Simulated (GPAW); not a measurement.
## SnS (honeycomb monolayer): G0W0 on several meshes in GPAW

How does the mesh move the gap of SnS (honeycomb monolayer)?

Program: GPAW 26.7.0. Level of theory: LDA and many-body steps on it, plane waves. Results are calculated unless marked as measured.

Report form: the programs' logs are mostly left out.

### 1. The structure

The cell holds 2 atoms: 1 Sn and 1 S. Its edges and angles: a = 3.616 Å, b = 3.616 Å, c = 11.400 Å, α = 90.0°, β = 90.0°, γ = 120.0°. Vacuum lies along c.

Structure file:

```xyz
2
Lattice="3.6156 0.0000 0.0000 -1.8078 3.1312 0.0000 0.0000 0.0000 11.4000" Properties=species:S:1:pos:R:3
Sn    0.0000    2.0874    4.9623
S     1.8078    1.0437    6.4379
```

The structure was relaxed with LDA. The runs that relaxed it are not among those shown.

### 2. Empty states on the mesh, 9×9×1 mesh, 219 bands

This step: GPAW 26.7.0; DFT, LDA, plane waves, PAW.

The sums over transitions need many empty states on a uniform mesh; this step solves for them.

File run.py:

```python
import json
import numpy as np
from gpaw.mpi import world
from gpaw import GPAW

calc = GPAW('gs.gpw').fixed_density(kpts={'size': (9, 9, 1), 'gamma': True},
    parallel={'domain': 1, 'band': 1},
    txt='nscf.txt')
calc.diagonalize_full_hamiltonian(nbands=219)
calc.write('full.gpw', mode='all')
res = {}
kpts = calc.get_ibz_k_points()
res['kpts'] = kpts
res['eigenvalues'] = [calc.get_eigenvalues(kpt=k) for k in range(len(kpts))]
res['n_electrons'] = calc.get_number_of_electrons()

if world.rank == 0:
    with open('result.json', 'w') as f:
        json.dump(res, f, default=lambda x: x.tolist())
```

Command:

```
mpirun -n 4 gpaw python run.py
```

The job ended after 64 s (4 MPI ranks of Arm Neoverse V1, shared host; peak memory 3.1 GiB; 4.2 min of CPU time).

This step gave:

* gap: 2.322 eV
* k of the valence top: 0.3333, -0.1111, 0
* k of the conduction bottom: 0.4444, 0, 0
* least direct gap: 2.606 eV
* k points computed: 12
* lowest point of the top converged band, above the valence top: 75.9298 eV

On this mesh the gap is 2.322 eV.

### 3. 9×9×1

Now the one-shot GW correction: screening in the RPA, then the self-energy of the levels asked for.

This step: G0W0 on LDA, plane waves, PAW.

File run.py:

```python
import json
import numpy as np
from gpaw.mpi import world
from gpaw.response.g0w0 import G0W0

gw = G0W0('full.gpw',
    filename='gw',
    kpts=[0, 4, 5, 9],
    bands=(8, 12),
    ecut=48,
    nbands=97,
    truncation='2D',
    integrate_gamma='sphere',
    q0_correction=True,
    frequencies={'type': 'nonlinear', 'domega0': 0.15, 'omega2': 15.0},
    eta=0.1,
    nblocksmax=True)
gw.calculate()
res = {mode: {k: v for k, v in r.items() if k != 'sigma_eskwn'}
       for mode, r in gw.all_results.items()}

if world.rank == 0:
    with open('result.json', 'w') as f:
        json.dump(res, f, default=lambda x: x.tolist())
```

Command:

```
mpirun -n 4 gpaw python run.py
```

It took 96 s on 4 MPI ranks; peak memory 1.8 GiB; 6.4 min of CPU time.

This step gave:

* G0W0 gap on the mesh: 3.789 eV
* least direct G0W0 gap on the computed points: 4.130 eV
* Z at the valence top: 0.7386
* Z at the conduction bottom: 0.7635
* starting gap on the mesh: 2.322 eV
* k of the valence top: 0.3333, -0.1111, 0
* k of the conduction bottom: 0.4444, 0, 0

The gap on the mesh goes from 2.32 eV to 3.79 eV, a correction of +1.47 eV.

### 4. Empty states on the mesh, 6×6×1 mesh, 107 bands

This step: DFT, LDA, plane waves, PAW.

File run.py:

```python
import json
import numpy as np
from gpaw.mpi import world
from gpaw import GPAW

calc = GPAW('gs.gpw').fixed_density(kpts={'size': (6, 6, 1), 'gamma': True},
    nbands=124,
    convergence={'bands': 107},
    txt='nscf.txt')
calc.write('full.gpw', mode='all')
res = {}
kpts = calc.get_ibz_k_points()
res['kpts'] = kpts
res['eigenvalues'] = [calc.get_eigenvalues(kpt=k) for k in range(len(kpts))]
res['n_electrons'] = calc.get_number_of_electrons()

if world.rank == 0:
    with open('result.json', 'w') as f:
        json.dump(res, f, default=lambda x: x.tolist())
```

Command:

```
mpirun -n 4 gpaw python run.py
```

It took 23 s on 4 MPI ranks; peak memory 0.78 GiB; 91 s of CPU time.

This step gave:

- gap: 2.318 eV
- k of the valence top: 0.3333, -0.1667, 0
- k of the conduction bottom: 0.5, 0.5, 0
- least direct gap: 2.606 eV
- k points computed: 7
- lowest point of the top converged band, above the valence top: 46.70 eV

On this mesh the gap is 2.318 eV.

### 5. 6×6×1

This step: G0W0 on LDA, plane waves, PAW.

File run.py:

```python
import json
import numpy as np
from gpaw.mpi import world
from gpaw.response.g0w0 import G0W0

gw = G0W0('full.gpw',
    filename='gw',
    kpts=[0, 2, 3, 6],
    bands=(8, 12),
    ecut=48,
    nbands=97,
    truncation='2D',
    integrate_gamma='sphere',
    q0_correction=True,
    frequencies={'type': 'nonlinear', 'domega0': 0.15, 'omega2': 15.0},
    eta=0.1,
    nblocksmax=True)
gw.calculate()
res = {mode: {k: v for k, v in r.items() if k != 'sigma_eskwn'}
       for mode, r in gw.all_results.items()}

if world.rank == 0:
    with open('result.json', 'w') as f:
        json.dump(res, f, default=lambda x: x.tolist())
```

Command:

```
mpirun -n 4 gpaw python run.py
```

Run time: 36 s. Hardware: 4 MPI ranks; peak memory 1.2 GiB; 2.4 min of CPU time.

Numbers from this step:

```
G0W0 gap on the mesh                         : 3.817 eV
least direct G0W0 gap on the computed points : 4.170 eV
Z at the valence top                         : 0.7424
Z at the conduction bottom                   : 0.7631
starting gap on the mesh                     : 2.318 eV
k of the valence top                         : 0.3333, -0.1667, 0
k of the conduction bottom                   : 0.5, 0.5, 0
```

Against G0W0 in GPAW (9×9×1 mesh, 97 bands, screening to 48 eV, full frequency, Hilbert transform), the gap moves by +0.028 eV.

### 6. Side by side

Times are wall times on 4 MPI ranks of Arm Neoverse V1, shared host, good to a factor of about two.

| run | mesh | bands | screening cutoff (eV) | DFT gap (eV) | gap on the mesh (eV) | direct (eV) | time |
| --- | --- | --- | --- | --- | --- | --- | --- |
| 9×9×1 | 9×9×1 | 97 | 48 | 2.322 | 3.789 | 4.130 | 96 s |
| 6×6×1 | 6×6×1 | 97 | 48 | 2.318 | 3.817 | 4.170 | 36 s |

### 7. What came out

* 9×9×1: 3.789 eV
* 6×6×1: 3.817 eV
* known limits: not at the basis limit; no spin-orbit coupling

In words: 6×6×1: +0.028 eV against 9×9×1. Bands and cutoff are finite, so the gap is not at the basis limit. The miss can reach some tenths of an eV and take either sign; the mesh is an error of its own. These stock PAW sets were not made for GW. The many-body steps are scalar-relativistic: spin-orbit coupling is not in them.

[Paths, hosts, dates, memory and timing lines, banners, echoed tables and standing remarks are left out of the program output.]

[Logs are printed without paths, hosts, clocks, repeated set-up lines and the standing remarks that a program may print on its own settings, such as how far it seeks lower states.]

[Runs of the session that timed out or met a known fault of the program may be left out.]

[Hosts, paths, dates, database ids (printed as entryN), source tags and the programs' standing remarks are cut or masked in the printed files.]
